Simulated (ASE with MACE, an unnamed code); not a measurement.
# Surface chemistry of SiF4 on hydroxylated HfO2(111)

Which steps of the reaction of SiF4 with hydroxylated HfO2(111) release energy, and how far does that hang on the level of theory?

Calculated with the unnamed code: Kohn-Sham DFT, PBE+D3(BJ), PAW (set soft_2), plane waves; cutoff 420 eV, fermi-dirac smearing of 0.025 eV (for the slabs). Every cell is relaxed with this functional, then solved at fixed geometry with r2SCAN+D4, PBE+D3(BJ) on a denser mesh, PBE and RPBE+D3(BJ). Cutoffs: 420 eV for PBE+D3(BJ), PBE and RPBE+D3(BJ); 500 eV for r2SCAN+D4.

**The cells**

The cell holds 63 atoms: 18 Hf, 39 O and 6 H. Its edges and angles: a = 10.776 Å, b = 10.776 Å, c = 22.312 Å, α = 90.0°, β = 90.0°, γ = 120.0°. It derives from HfO2 (hydroxylated HfO2(111)). The starting structure: Fluorite-type HfO2(111), 3 x 3 cells, two O-Hf-O trilayers, three waters split on the upper face (lattice constants typed as starting values near PBE's), about 15 Å of vacuum, lower atoms held. Vacuum lies along c. 27 atoms are held.

- SiF4 on hydroxylated HfO2(111): one whole molecule of SiF4 lowered over an O-H group, eased by MACE.
- SiF4 after losing HF on hydroxylated HfO2(111): the H of one O-H group replaced by the Si fragment of SiF4 less one ligand, eased by MACE.
- SiF4 fragment with one ligand changed to OH on hydroxylated HfO2(111): the bound fragment with one more ligand replaced by OH, eased by MACE.

Molecules sit alone in boxes of 11 to 14 Å, at Γ at every level, with a smearing of 0.01 eV.

The input of the single point on the relaxed bare surface:

```yaml
crystal:
  lattice:
    - [10.77631, 0.0, 0.0]
    - [-5.38815, 9.33256, 0.0]
    - [0.0, 0.0, 22.31226]
  atoms:
    - { symbol: Hf, position: [0.99101, 0.00266, 0.07846] }
    - { symbol: O, position: [0.00864, 0.01297, 0.17073] }
    - { symbol: Hf, position: [0.2364, 0.12802, 0.20296] }
    - { symbol: O, position: [0.23657, 0.1102, 0.10504] }
    [... 57 atom lines left out ...]
    - { symbol: H, position: [0.55071, 0.86426, 0.32835] }
    - { symbol: H, position: [0.76207, 0.9227, 0.29262] }
kpoints:
  mp_grid: { grid: [1, 1, 1] }
hamiltonian:
  xc: pbe
  dispersion: d3bj
scf:
  occupations: { method: fermi_dirac, width: 0.025 }
output:
  forces: true
  populations: true
  dos:
    method: { smearing: { sigma: 0.08 } }
    de: 0.1
    projected:
      site_lists:
        H: [H]
        Hf: [Hf]
        O: [O]
        slab: [... 63 sites ...]
  eigenvalues: true
  write_density: true
  write_potential: true
  volumetric_format: npy
```

```
                                                                 cell        formula  k-mesh  relaxation steps  gain on relaxing (eV)  free energy, PBE+D3(BJ) (eV)  Kohn-Sham gap (eV)  time of its runs on this page
                                               hydroxylated HfO2(111)      Hf18H6O39   1×1×1                 8                   0.09                   -305305.346                4.23                           26 s
                                       SiF4 on hydroxylated HfO2(111)  Hf18SiH6O39F4   1×1×1                24                   0.20                   -309179.624                4.24                           46 s
                       SiF4 after losing HF on hydroxylated HfO2(111)  Hf18SiH5O39F3   1×1×1                15                   0.15                   -308355.140                4.22                           31 s
SiF4 fragment with one ligand changed to OH on hydroxylated HfO2(111)  Hf18SiH6O40F2   1×1×1                13                   0.14                   -308129.859                4.21                           32 s
                                                                  H2O            H2O   1×1×1                 4                   0.15                      -599.231                6.23                           12 s
                                                                   HF             HF   1×1×1                 4                   0.04                      -824.207                8.56                           10 s
                                                                 SiF4           SiF4   1×1×1                 4                   0.06                     -3873.907                9.25                           13 s
```

The gap is that between the highest filled and lowest empty Kohn-Sham level; a dash marks none computed or no clear gap.

**Reaction energies**

Products less reactants, from the free energies above and their like at the other levels, in eV; negative values release energy:

| change | PBE+D3(BJ) | r2SCAN+D4 | PBE+D3(BJ), denser mesh | PBE | RPBE+D3(BJ) |
| --- | --- | --- | --- | --- | --- |
| adsorption of SiF4 | -0.37 | -0.41 | -0.37 | -0.09 | -0.42 |
| ligand exchange: surface + SiF4 → bound fragment + HF | -0.09 | -0.05 | -0.09 | 0.14 | -0.30 |
| co-reactant step: bound fragment + H2O → OH + HF | 0.30 | 0.35 | 0.30 | 0.35 | 0.28 |

Worked for the first row at PBE+D3(BJ): (-309179.624) − (-305305.346) − (-3873.907) = -0.370 eV (from unrounded energies).

**What the relaxations did**

Bonds are pairs closer than 1.18 times the sum of covalent radii, pairs of two metal atoms left out; a bond counts as made or broken only if it crosses from under that bound to over 1.3 times, or back. All concern the added atoms.

| cell | bonds to the surface at the end | nearest contact (Å) | made in DFT | broken in DFT | largest move (Å) |
| --- | --- | --- | --- | --- | --- |
| SiF4 on hydroxylated HfO2(111) | none | F–H 2.16 | none | none | 2.85 |
| SiF4 after losing HF on hydroxylated HfO2(111) | 1 O–Si | Si–O 1.59 | none | none | 1.16 |
| SiF4 fragment with one ligand changed to OH on hydroxylated HfO2(111) | 1 O–Si | Si–O 1.59 | none | none | 0.89 |

**Findings**

Row 1 releases 0.37 eV at PBE+D3(BJ). The molecule stays whole, with no bond to the surface by this rule. At the same geometries the levels give -0.42 (RPBE+D3(BJ)) to -0.09 eV (PBE), the denser mesh leaves it within 0.01 eV and the D3 term supplies -0.28 eV of it. Row 2 releases 0.09 eV at PBE+D3(BJ). At the same geometries the levels give -0.30 (RPBE+D3(BJ)) to 0.14 eV (PBE), so its sign hangs on the dispersion term, the denser mesh leaves it within 0.01 eV and the D3 term supplies -0.23 eV of it. Row 3 costs 0.30 eV at PBE+D3(BJ). At the same geometries the levels give 0.28 (RPBE+D3(BJ)) to 0.35 eV (r2SCAN+D4), the denser mesh leaves it within 0.01 eV and the D3 term supplies -0.04 eV of it. Counted from the adsorbed state, the exchange costs 0.28 eV, with the by-product taken away as gas.

Limits: These are static energies with no barriers, zero-point energy or heat. Where a gas molecule is taken up, its entropy is lost, which at room temperature and above is worth several tenths of an eV to over 1 eV a molecule and isn't counted. All slabs, the starting one too, were first eased by a machine-learned potential, and one starting arrangement a cell was relaxed; others may lie lower. Only one face is changed, and the cells carry no dipole correction. Levels with D3 or D4 differ in the size of their dispersion terms as well as in the functional. Spin–orbit coupling is left out, which matters for the levels of the heavy elements. In some runs the program notes that the exchange-correlation potential is rough where the density is thin.

Measured cost of this study's runs, whether or not they are used above, on shared hosts:

| program | run | level | atoms | k-mesh | cutoff | hardware | runs | wall time |
| --- | --- | --- | --- | --- | --- | --- | --- | --- |
| unnamed code | SCF | PBE+D3(BJ) | 2 to 68 | 1×1×1 to 2×2×1 | 420 eV | 1 × NVIDIA H100 80GB HBM3 with 9 threads of AMD EPYC 7R13 (Zen 3) | 8 | 1.5 to 3.7 s each |
| unnamed code | relaxation of atoms | PBE+D3(BJ) | 2 to 68 | 1×1×1 | 420 eV | 1 × NVIDIA H100 80GB HBM3 with 9 threads of AMD EPYC 7R13 (Zen 3) | 7 | 2.2 to 30 s each |
| unnamed code | SCF and DOS | PBE+D3(BJ) | 2 to 68 | 1×1×1 | 420 eV | 1 × NVIDIA H100 80GB HBM3 with 9 threads of AMD EPYC 7R13 (Zen 3) | 7 | 1.5 to 3.8 s each |
| unnamed code | SCF | r2SCAN+D4 | 2 to 68 | 1×1×1 | 500 eV | 1 × NVIDIA H100 80GB HBM3 with 9 threads of AMD EPYC 7R13 (Zen 3) | 7 | 1.9 to 3.8 s each |
| unnamed code | SCF | PBE | 2 to 68 | 1×1×1 | 420 eV | 1 × NVIDIA H100 80GB HBM3 with 9 threads of AMD EPYC 7R13 (Zen 3) | 7 | 1.6 to 2.5 s each |
| unnamed code | SCF | RPBE+D3(BJ) | 2 to 68 | 1×1×1 | 420 eV | 1 × NVIDIA H100 80GB HBM3 with 9 threads of AMD EPYC 7R13 (Zen 3) | 7 | 1.6 to 2.8 s each |

[Logs are printed without paths, hosts, clocks, repeated set-up lines and the standing remarks that a program may print on its own settings, such as how far it seeks lower states.]

[Hosts, paths, dates, database ids (printed as entryN), source tags and the programs' standing remarks are cut or masked in the printed files.]
